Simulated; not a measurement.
## Ca on Nb(100): change of the work function

Wanted: Δφ(θ) for Ca/Nb(100), starting from the top site.

Main program and level: unnamed code; plane-wave DFT, PBE, built-in PAW, in the first sound run; inputs show where later runs differ.

### 1. Set-up

The cell holds 5 atoms: 5 Nb. Its edges and angles: a = 3.300 Å, b = 3.300 Å, c = 24.600 Å, α = 90.0°, β = 90.0°, γ = 90.0°. Vacuum lies along c.

### 2. The clean slab

The bare slab comes first, as the zero from which every change is counted. The two lowest layers are held at bulk places and the upper ones relax. The dipole correction removes the false field that a one-sided slab makes across the periodic vacuum, so each face gets a flat vacuum level of its own.

input.yaml

```yaml
crystal:
  lattice:
    - [3.3, 0.0, 0.0]
    - [0.0, 3.3, 0.0]
    - [0.0, 0.0, 24.6]
  atoms:
    - { symbol: Nb, position: [0.0, 0.0, 0.3658536585] }
    - { symbol: Nb, position: [0.5, 0.5, 0.4329268293] }
    - { symbol: Nb, position: [0.0, 0.0, 0.5] }
    - { symbol: Nb, position: [0.5, 0.5, 0.5670731707] }
    - { symbol: Nb, position: [0.0, 0.0, 0.6341463415] }
kpoints:
  mp_grid: { grid: [9, 9, 1] }
hamiltonian:
  xc: pbe
scf:
  occupations: { method: fermi_dirac, width: 0.1 }
  convergence: { dr2_threshold: 1.0e-08 }
efield:
  axis: 3
  dipole_correction: true
  ramp_position: 0.97
  ramp_width: 0.06
relax:
  f_tol: 0.02
  max_steps: 60
  constraints: [{ sites: [0, 1] }]
output:
  write_potential: true
  write_density: true
  volumetric_format: npy
```

Launch:

```bash
$ dft run input.yaml --threads 4 --pin off --max-ram 12288MiB --backend cpu --events-out ev --progress --plain --runs-dir out
```

Numbers of over 12 decimals in the logs are rounded to 6 here.

The log of the run:

```text
Engine: dft, aarch64-unknown-linux-gnu
Pseudopotentials: kind: paw
Pseudopotential: Nb, paw, valence charge 13, recommended cutoff 420 eV (normal), Nb.paw
Functional definition: PBE
  parameter kappa = 0.804
  parameter beta = 0.066725
  exchange = pbe_x(kappa = kappa, mu = beta*pi^2/3)
  correlation = pbe_c(beta = beta)
Crystal: 5 atoms, lattice volume = 267.894 Å³
Basis set: ecut = 420 eV, 5307 PW (Γ), exchange–correlation on 48×48×360 points (8 copies of the dense FFT grid, shifted against one another)
Bands: 39, of which v1, the nominal top of the filled ones, is band 33 counted from 1 (32 counted from 0)
Symmetry: 8 space group operations
k-points: 15 of 81
Non-local potential: Nb, projectors of the file, l = 0: 3, l = 1: 2, l = 2: 2, l = 3: 1
PAW form: soft (Blöchl's): semilocal exchange-correlation on the pseudo side does not see the compensation charge
PAW one-centre angular grid: Nb, 590 points (default); XC on 64 Gauss nodes
Initial density: superposition of atomic densities (neutral atoms: chi_scale 0, normalization atom), corrected by the library's trained network
Initial wavefunctions: pseudopotential atomic-orbital guess
Functional: x = pbe(κ = 0.804, μ = 0.219515), c = pbe(β = 0.066725)
SCF iter   1: F=—  HF=-22758.152780 eV  |F-HF|=—  |Δ(HF+E_count)|=         —  Δρ=8.16e-3  dr2=2.43e0  ethr=1.77e-3  p=0.000 e·Å  D=1.38e-14 V/Å  ΔV_dip=-0.00 eV  dr2_dipole=4.47e-9  V_vac-E_F(+/−)=3.96/3.96 eV  ⟨swp⟩=8.3  Hψ=2741  notcnv=0
efield: sawtooth ramp at fractional position 0.9700 (set: `efield.ramp_position`, or a place that a band, a saddle search or an elastic batch's reference lends), width 0.0600; the density the first Hamiltonian is built on has a dipole p = 0.000 e·Å; the dipole correction subtracts the counter field D = 1.38e-14 V/Å, which shifts the + side's vacuum level by -0.00 eV against the − side's; the planar-averaged density in the ramp window peaks in size at 1.6e-5 e/Å³
preconditioner: auto → LDOS  [metal: Δε(μ)=0.044 eV  Ē_g=2.893 eV  σ=0.100 eV  W_gap=0.11  n_scr=44 (ndim 8)  ℏωp=11.3 eV  f_vac=0.572  D(μ)=6.76/eV (n_scr^D=44)  β→1.0]
SCF iter   2: F=—  HF=-22758.080940 eV  |F-HF|=—  |Δ(HF+E_count)|=   7.18e-2  Δρ=4.47e-3  dr2=5.41e-1  ethr=1.77e-3  p=0.000 e·Å  D=1.84e-5 V/Å  ΔV_dip=-0.00 eV  dr2_dipole=1.08e-7  V_vac-E_F(+/−)=3.64/3.64 eV  ⟨swp⟩=2.4  Hψ=781  notcnv=0
SCF iter   3: F=—  HF=-22758.065187 eV  |F-HF|=—  |Δ(HF+E_count)|=   1.58e-2  Δρ=6.61e-4  dr2=3.40e-3  ethr=8.33e-4  p=0.000 e·Å  D=5.46e-6 V/Å  ΔV_dip=-0.00 eV  dr2_dipole=2.17e-9  V_vac-E_F(+/−)=3.72/3.72 eV  ⟨swp⟩=1.9  Hψ=673  notcnv=0
SCF iter   4: F=—  HF=-22758.066335 eV  |F-HF|=—  |Δ(HF+E_count)|=   1.15e-3  Δρ=2.80e-4  dr2=4.79e-4  ethr=5.23e-6  p=0.000 e·Å  D=3.46e-6 V/Å  ΔV_dip=-0.00 eV  dr2_dipole=6.49e-10  V_vac-E_F(+/−)=3.70/3.70 eV  ⟨swp⟩=2.3  Hψ=806  notcnv=0
SCF iter   5: F=—  HF=-22758.066343 eV  |F-HF|=—  |Δ(HF+E_count)|=   7.61e-6  Δρ=1.13e-4  dr2=7.09e-5  ethr=7.37e-7  p=0.000 e·Å  D=1.21e-6 V/Å  ΔV_dip=-0.00 eV  dr2_dipole=5.57e-11  V_vac-E_F(+/−)=3.71/3.71 eV  ⟨swp⟩=2.1  Hψ=833  notcnv=0
SCF iter   6: F=—  HF=-22758.066329 eV  |F-HF|=—  |Δ(HF+E_count)|=   1.36e-5  Δρ=2.79e-5  dr2=1.36e-5  ethr=1.09e-7  p=0.000 e·Å  D=5.96e-7 V/Å  ΔV_dip=-0.00 eV  dr2_dipole=6.56e-13  V_vac-E_F(+/−)=3.71/3.71 eV  ⟨swp⟩=2.3  Hψ=795  notcnv=0
SCF iter   7: F=—  HF=-22758.066332 eV  |F-HF|=—  |Δ(HF+E_count)|=   2.37e-6  Δρ=1.33e-5  dr2=1.61e-6  ethr=2.09e-8  p=0.000 e·Å  D=1.21e-7 V/Å  ΔV_dip=-0.00 eV  dr2_dipole=4.50e-15  V_vac-E_F(+/−)=3.72/3.72 eV  ⟨swp⟩=2.1  Hψ=739  notcnv=0
SCF iter   8: F=—  HF=-22758.066415 eV  |F-HF|=—  |Δ(HF+E_count)|=   8.34e-5  Δρ=4.05e-6  dr2=1.79e-7  ethr=2.47e-9  p=0.000 e·Å  D=4.46e-8 V/Å  ΔV_dip=-0.00 eV  dr2_dipole=9.64e-16  V_vac-E_F(+/−)=3.72/3.72 eV  ⟨swp⟩=2.0  Hψ=796  notcnv=0
SCF iter   9: F=—  HF=-22758.066415 eV  |F-HF|=—  |Δ(HF+E_count)|=   4.74e-8  Δρ=1.81e-6  dr2=3.24e-8  ethr=2.76e-10  p=0.000 e·Å  D=1.47e-8 V/Å  ΔV_dip=-0.00 eV  dr2_dipole=4.58e-16  V_vac-E_F(+/−)=3.72/3.72 eV  ⟨swp⟩=2.5  Hψ=1062  notcnv=0
SCF iter  10: F=-22758.066415 eV  HF=-22758.066415 eV  |F-HF|=7.02e-10  |Δ(HF+E_count)|=   7.63e-9  Δρ=4.56e-7  dr2=9.39e-10  ethr=1.54e-11  p=0.000 e·Å  D=6.66e-9 V/Å  ΔV_dip=-0.00 eV  dr2_dipole=3.45e-14  V_vac-E_F(+/−)=3.72/3.72 eV  ⟨swp⟩=9.4  Hψ=4138  notcnv=0
SCF 1 converged in 10 iterations: F = -22758.066415 eV  dr2 = 9.39e-10
  greatest PAW one-centre occupation: 0.998 electrons in one spin orbital (limit 2), on the Nb atom at site 1 (counted from 0), in its partial waves of l = 0
relax step   1: F+E_penalty+E_count = -22758.06641517 eV  Δ(F+E_penalty+E_count) = +0.000e0 eV  max|allowed force component| = 1.217e0 eV/Å  Δτ_max = 0.0000 Å  (10 SCF iters, accepted)
Initial density: handed on by an earlier stage of this run
Initial wavefunctions: those handed on with the density
SCF iter   1: F=—  HF=-22758.313614 eV  |F-HF|=—  |Δ(HF+E_count)|=         —  Δρ=1.56e-2  dr2=4.91e0  ethr=3.10e-3  p=-0.000 e·Å  D=-8.85e-8 V/Å  ΔV_dip=0.00 eV  dr2_dipole=1.00e0  V_vac-E_F(+/−)=3.81/3.81 eV  ⟨swp⟩=5.9  Hψ=1586  notcnv=0
efield: sawtooth ramp at fractional position 0.9700 (set: `efield.ramp_position`, or a place that a band, a saddle search or an elastic batch's reference lends), width 0.0600; the density the first Hamiltonian is built on has a dipole p = -0.000 e·Å; the dipole correction subtracts the counter field D = -8.85e-8 V/Å, which shifts the + side's vacuum level by +0.00 eV against the − side's; the planar-averaged density in the ramp window peaks in size at 5.4e-7 e/Å³
preconditioner: auto → LDOS  [metal: Δε(μ)=0.044 eV  Ē_g=2.937 eV  σ=0.100 eV  W_gap=0.11  n_scr=44 (ndim 8)  ℏωp=11.3 eV  f_vac=0.575  D(μ)=6.37/eV (n_scr^D=44)  β→1.0]
SCF iter   2: F=—  HF=-22758.133611 eV  |F-HF|=—  |Δ(HF+E_count)|=   1.80e-1  Δρ=6.52e-3  dr2=4.63e-1  ethr=3.10e-3  p=0.006 e·Å  D=3.89e-3 V/Å  ΔV_dip=-0.10 eV  dr2_dipole=4.83e-2  V_vac-E_F(+/−)=3.68/3.77 eV  ⟨swp⟩=2.2  Hψ=885  notcnv=0
SCF iter   3: F=—  HF=-22758.107844 eV  |F-HF|=—  |Δ(HF+E_count)|=   2.58e-2  Δρ=2.65e-3  dr2=8.56e-2  ethr=7.12e-4  p=0.006 e·Å  D=4.06e-3 V/Å  ΔV_dip=-0.10 eV  dr2_dipole=6.34e-3  V_vac-E_F(+/−)=3.65/3.75 eV  ⟨swp⟩=2.1  Hψ=871  notcnv=0
SCF iter   4: F=—  HF=-22758.102275 eV  |F-HF|=—  |Δ(HF+E_count)|=   5.57e-3  Δρ=7.80e-4  dr2=4.87e-3  ethr=1.32e-4  p=0.007 e·Å  D=4.88e-3 V/Å  ΔV_dip=-0.12 eV  dr2_dipole=2.11e-4  V_vac-E_F(+/−)=3.61/3.73 eV  ⟨swp⟩=2.1  Hψ=731  notcnv=0
[...]
SCF iter   6: F=—  HF=-22758.195836 eV  |F-HF|=—  |Δ(HF+E_count)|=   1.20e-5  Δρ=3.78e-5  dr2=1.43e-5  ethr=1.32e-7  p=0.008 e·Å  D=5.66e-3 V/Å  ΔV_dip=-0.14 eV  dr2_dipole=3.12e-6  V_vac-E_F(+/−)=3.59/3.73 eV  ⟨swp⟩=2.1  Hψ=877  notcnv=0
SCF iter   7: F=—  HF=-22758.195831 eV  |F-HF|=—  |Δ(HF+E_count)|=   5.08e-6  Δρ=1.47e-5  dr2=2.15e-6  ethr=2.20e-8  p=0.008 e·Å  D=5.32e-3 V/Å  ΔV_dip=-0.13 eV  dr2_dipole=2.03e-7  V_vac-E_F(+/−)=3.60/3.73 eV  ⟨swp⟩=2.1  Hψ=976  notcnv=0
SCF iter   8: F=—  HF=-22758.195919 eV  |F-HF|=—  |Δ(HF+E_count)|=   8.76e-5  Δρ=4.09e-6  dr2=1.15e-7  ethr=3.30e-9  p=0.008 e·Å  D=5.24e-3 V/Å  ΔV_dip=-0.13 eV  dr2_dipole=1.78e-9  V_vac-E_F(+/−)=3.60/3.73 eV  ⟨swp⟩=2.1  Hψ=853  notcnv=0
SCF iter   9: F=—  HF=-22758.195919 eV  |F-HF|=—  |Δ(HF+E_count)|=   7.29e-8  Δρ=1.39e-6  dr2=1.13e-8  ethr=1.54e-11  p=0.008 e·Å  D=5.20e-3 V/Å  ΔV_dip=-0.13 eV  dr2_dipole=1.76e-10  V_vac-E_F(+/−)=3.60/3.73 eV  ⟨swp⟩=10.6  Hψ=4496  notcnv=0
SCF iter  10: F=-22758.195919 eV  HF=-22758.195919 eV  |F-HF|=9.24e-10  |Δ(HF+E_count)|=   7.48e-9  Δρ=3.88e-7  dr2=1.05e-9  ethr=1.54e-11  p=0.008 e·Å  D=5.20e-3 V/Å  ΔV_dip=-0.13 eV  dr2_dipole=2.27e-10  V_vac-E_F(+/−)=3.60/3.73 eV  ⟨swp⟩=9.3  Hψ=3938  notcnv=0
SCF 3 converged in 10 iterations: F = -22758.195919 eV  dr2 = 1.05e-9
relax step   3: F+E_penalty+E_count = -22758.19591868 eV  Δ(F+E_penalty+E_count) = -9.429e-2 eV  max|allowed force component| = 1.269e-1 eV/Å  Δτ_max = 0.1441 Å  (10 SCF iters, accepted)
[...]
relax step   4: F+E_penalty+E_count = -22758.19708954 eV  Δ(F+E_penalty+E_count) = -1.171e-3 eV  max|allowed force component| = 6.700e-2 eV/Å  Δτ_max = 0.0469 Å  (9 SCF iters, accepted)
SCF iter   1: F=—  HF=-22758.199585 eV  |F-HF|=—  |Δ(HF+E_count)|=         —  Δρ=1.62e-3  dr2=5.08e-2  ethr=1.11e-3  p=0.008 e·Å  D=5.28e-3 V/Å  ΔV_dip=-0.13 eV  dr2_dipole=7.96e-3  V_vac-E_F(+/−)=3.60/3.73 eV  ⟨swp⟩=2.0  Hψ=866  notcnv=0
efield: sawtooth ramp at fractional position 0.9700 (set: `efield.ramp_position`, or a place that a band, a saddle search or an elastic batch's reference lends), width 0.0600; the density the first Hamiltonian is built on has a dipole p = 0.008 e·Å; the dipole correction subtracts the counter field D = 5.28e-3 V/Å, which shifts the + side's vacuum level by -0.13 eV against the − side's; the planar-averaged density in the ramp window peaks in size at 5.2e-7 e/Å³
preconditioner: auto → LDOS  [metal: Δε(μ)=0.025 eV  Ē_g=2.897 eV  σ=0.100 eV  W_gap=0.06  n_scr=44 (ndim 8)  ℏωp=11.3 eV  f_vac=0.575  D(μ)=6.33/eV (n_scr^D=44)  β→1.0]
SCF iter   2: F=—  HF=-22758.198171 eV  |F-HF|=—  |Δ(HF+E_count)|=   1.41e-3  Δρ=6.36e-4  dr2=7.18e-3  ethr=7.81e-5  p=0.009 e·Å  D=6.16e-3 V/Å  ΔV_dip=-0.15 eV  dr2_dipole=1.16e-4  V_vac-E_F(+/−)=3.58/3.73 eV  ⟨swp⟩=1.0  Hψ=705  notcnv=0
SCF iter   3: F=—  HF=-22758.197942 eV  |F-HF|=—  |Δ(HF+E_count)|=   2.29e-4  Δρ=2.00e-4  dr2=7.62e-4  ethr=1.11e-5  p=0.008 e·Å  D=5.62e-3 V/Å  ΔV_dip=-0.14 eV  dr2_dipole=8.63e-5  V_vac-E_F(+/−)=3.59/3.73 eV  ⟨swp⟩=2.0  Hψ=697  notcnv=0
SCF iter   4: F=—  HF=-22758.197911 eV  |F-HF|=—  |Δ(HF+E_count)|=   3.09e-5  Δρ=4.10e-5  dr2=1.03e-5  ethr=1.17e-6  p=0.008 e·Å  D=5.58e-3 V/Å  ΔV_dip=-0.14 eV  dr2_dipole=3.21e-7  V_vac-E_F(+/−)=3.59/3.73 eV  ⟨swp⟩=2.0  Hψ=784  notcnv=0
SCF iter   5: F=—  HF=-22758.197893 eV  |F-HF|=—  |Δ(HF+E_count)|=   1.78e-5  Δρ=1.16e-5  dr2=1.01e-6  ethr=1.59e-8  p=0.008 e·Å  D=5.50e-3 V/Å  ΔV_dip=-0.14 eV  dr2_dipole=1.88e-10  V_vac-E_F(+/−)=3.59/3.73 eV  ⟨swp⟩=3.3  Hψ=1064  notcnv=0
SCF iter   6: F=—  HF=-22758.197976 eV  |F-HF|=—  |Δ(HF+E_count)|=   8.28e-5  Δρ=5.50e-6  dr2=2.17e-7  ethr=1.55e-9  p=0.008 e·Å  D=5.43e-3 V/Å  ΔV_dip=-0.13 eV  dr2_dipole=7.71e-8  V_vac-E_F(+/−)=3.59/3.73 eV  ⟨swp⟩=2.4  Hψ=973  notcnv=0
SCF iter   7: F=—  HF=-22758.197976 eV  |F-HF|=—  |Δ(HF+E_count)|=   2.93e-8  Δρ=2.35e-6  dr2=3.63e-8  ethr=3.34e-10  p=0.008 e·Å  D=5.39e-3 V/Å  ΔV_dip=-0.13 eV  dr2_dipole=2.63e-9  V_vac-E_F(+/−)=3.60/3.73 eV  ⟨swp⟩=2.1  Hψ=846  notcnv=0
SCF iter   8: F=-22758.197976 eV  HF=-22758.197976 eV  |F-HF|=3.96e-9  |Δ(HF+E_count)|=   1.21e-8  Δρ=7.47e-7  dr2=7.49e-9  ethr=1.54e-11  p=0.008 e·Å  D=5.37e-3 V/Å  ΔV_dip=-0.13 eV  dr2_dipole=9.30e-11  V_vac-E_F(+/−)=3.60/3.73 eV  ⟨swp⟩=10.1  Hψ=4184  notcnv=0
SCF 5 converged in 8 iterations: F = -22758.197976 eV  dr2 = 7.49e-9
relax step   5: F+E_penalty+E_count = -22758.19797595 eV  Δ(F+E_penalty+E_count) = -8.864e-4 eV  max|allowed force component| = 5.359e-3 eV/Å  Δτ_max = 0.0206 Å  (8 SCF iters, accepted)
NSCF: frozen V_eff on 15 k-points
the band table was solved once a step of the walk had ended and its energy, with any forces and stress, was formed, with the checks that follow a solve (2569 applications of the Hamiltonian). They found nothing against the state; the energy, forces and stress were not computed again (output.eigenvalues in the input reference)
WARN: The output density's exchange-correlation potential varies sharply where the density is thin. Do not read a vacuum level from v_tot or v_xc, or from such a field of the output density. On a cell that repeats whose density bears no net charge and no dipole along the vacuum's axis use v_es (v_loc + v_h of the components); under efield.dipole_correction with no amplitude use v_es + v_field, which holds any externa [...]
SCF converged after 8 iterations
Free energy (F): -22758.197976 eV
Harris-Foulkes:  -22758.197976 eV  (|F-HF|=3.96e-9)
Internal energy: -22757.985133 eV  (E = F + TS)
E sigma→0 (E₀):  -22758.091555 eV
Entropy (-TS):   -0.212843 eV (-42.569 meV/atom)
Fermi energy:    3.748562 eV
Dipole field:    D = 0.005361 V/Å  (p = 0.007936 e·Å, saw-weighted, corrected)
Work function:   Φ+ = 3.5958 eV   Φ− = 3.7277 eV
Levels:          The Fermi level and band energies are counted from a zero that moves with the ramp; work functions are not
--- Per-component energies (eV) ---
  E_band       = -1265.425116
  E_kinetic    = 1967.240502
  E_local      = -68553.979029  (includes V_loc(G=0)·N_el)
  E_nonlocal   = 602.156355
  E_hartree    = 33158.375447
  E_xc         = -873.277406
  E_vxc        = -1058.715174  (∫ρ·V_xc dr)
  E_paw        = -15367.538689  (= ΣΔE_a)
  E_vpaw       = -538.901798  (= ΣTr[D̂ρ^β])
  E_aug_tail   = 0.000035  (compensation charges beyond the density's cutoff)
  E_efield     = 0.000021  (sawtooth field / dipole correction)
  E_vefield    = 0.008335  (∫n·V_field dr)
  E_ewald      = 26309.037632
  E_smearing   = -0.212843  (= −TS)
  E_closure    = 0.000000  (closes the sum)
  Σ components = -22758.197976   (vs F -22758.197976, Δ=0.00e0)
--- Forces (eV/Å), atoms counted from 1 ---
  atom   1  Nb    -0.00000000     0.00000000     1.26458862
  atom   2  Nb     0.00000000     0.00000000    -1.26310948
  atom   3  Nb     0.00000000     0.00000000     0.00529079
  atom   4  Nb    -0.00000000     0.00000000    -0.00139643
  atom   5  Nb    -0.00000000     0.00000000    -0.00535939
  max |Σ_I F_I| component: 1.41e-5 eV/Å
--- Band table (eV; the first three rows and the last of 15) ---
  k-point 0: bands = [... 29 lower, 3.9219, 3.9219, 3.9244, 3.9792, 4.1223, 4.1223, 4.5549, 4.6194, ... 2 higher]
  k-point 1: bands = [... 29 lower, 3.4975, 3.6550, 3.7824, 3.9268, 4.1090, 4.2711, 4.3199, 4.6018, ... 2 higher]
  k-point 2: bands = [... 29 lower, 3.0734, 3.1467, 3.5648, 3.7063, 3.9830, 4.0134, 4.8220, 5.1360, ... 2 higher]
  k-point 14: bands = [... 29 lower, 2.7110, 2.7228, 3.7009, 3.8106, 5.5898, 5.6032, 5.8604, 5.9061, ... 2 higher]
--- Relaxed structure (5 steps of the walk, 5 accepted, 0 SCFs on fresh bases) ---
  F+E_penalty+E_count = -22758.19797595 eV   max|allowed force component| = 5.359e-3 eV/Å
  atoms:
    - { symbol: Nb, position: [0.0, 0.0, 0.365854] }
    - { symbol: Nb, position: [0.5, 0.5, 0.432927] }
    - { symbol: Nb, position: [0, 0.0, 0.499977] }
    - { symbol: Nb, position: [0.5, 0.5, 0.568878] }
    - { symbol: Nb, position: [0, 0.0, 0.627528] }
```

Wall time 19 s (4 threads of Arm Neoverse V1, shared host); peak memory 0.59 GiB.

Step by step:

```tsv
step	energy less that of the first step (eV)	largest force component (eV/Å)
1	0.0000	1.2171
2	-0.0352	1.3788
3	-0.1295	0.1269
4	-0.1307	0.0670
5	-0.1316	0.0054
```

The run keeps the 8 symmetry operations that it works with, so distortions that break them were not tested.

The atoms that moved most (Å):

```tsv
atom	dx	dy	dz	length
Nb5	0.000	0.000	-0.163	0.163
Nb4	0.000	0.000	0.044	0.044
```

The relaxed structure:

```xyz
5
Lattice="3.3000 0.0000 0.0000 0.0000 3.3000 0.0000 0.0000 0.0000 24.6000" Properties=species:S:1:pos:R:3
Nb    0.0000    0.0000    9.0000
Nb    1.6500    1.6500   10.6500
Nb    0.0000    0.0000   12.2994
Nb    1.6500    1.6500   13.9944
Nb    0.0000    0.0000   15.4372
```

This step gave:

- energy at zero smearing: -22758.0916 eV
- work function, upper face: 3.596 eV
- work function, lower face: 3.728 eV
- dipole along the normal: 0.007936 e·Å
- step between the vacuum levels: -0.1319 eV

Running mean over 1.65 Å of the planar mean; the ramp of the sawtooth is left out. Table of electron's electrostatic potential energy less the Fermi level by z:

z (Å), electron's electrostatic potential energy less the Fermi level (eV) and a bar from the least value:
```
        4        3.7 ##############################
        5        3.7 ##############################
        6        3.6 ##############################
        7        2.9 ############################
        8       -2.8 ##################
        9      -10.6 ####
       10      -11.0 ###
       11      -11.0 ###
       12      -11.1 ###
       13      -10.6 ####
       14      -11.6 ##
       15      -12.9 
       16       -7.4 ##########
       17        1.5 ##########################
       18        3.3 #############################
       19        3.6 ##############################
       20        3.6 ##############################
       21        3.6 ##############################
```

The relaxation took 5 steps and lowered the energy by 0.13 eV; the largest force on the free atoms ends at 0.0054 eV/Å.

The work function of the upper face is 3.60 eV.

(Continued in part 2 of 5.)

[Logs are printed without paths, hosts, clocks, repeated set-up lines and the standing remarks that a program may print on its own settings, such as how far it seeks lower states.]

[Hosts, paths, dates, database ids (printed as entryN), source tags and the programs' standing remarks are cut or masked in the printed files.]

[Maps of the electrostatic potential energy from the program leave out the sawtooth potential of an applied field or a dipole correction, so their vacuum need not be flat; planar profiles and work functions include it.]
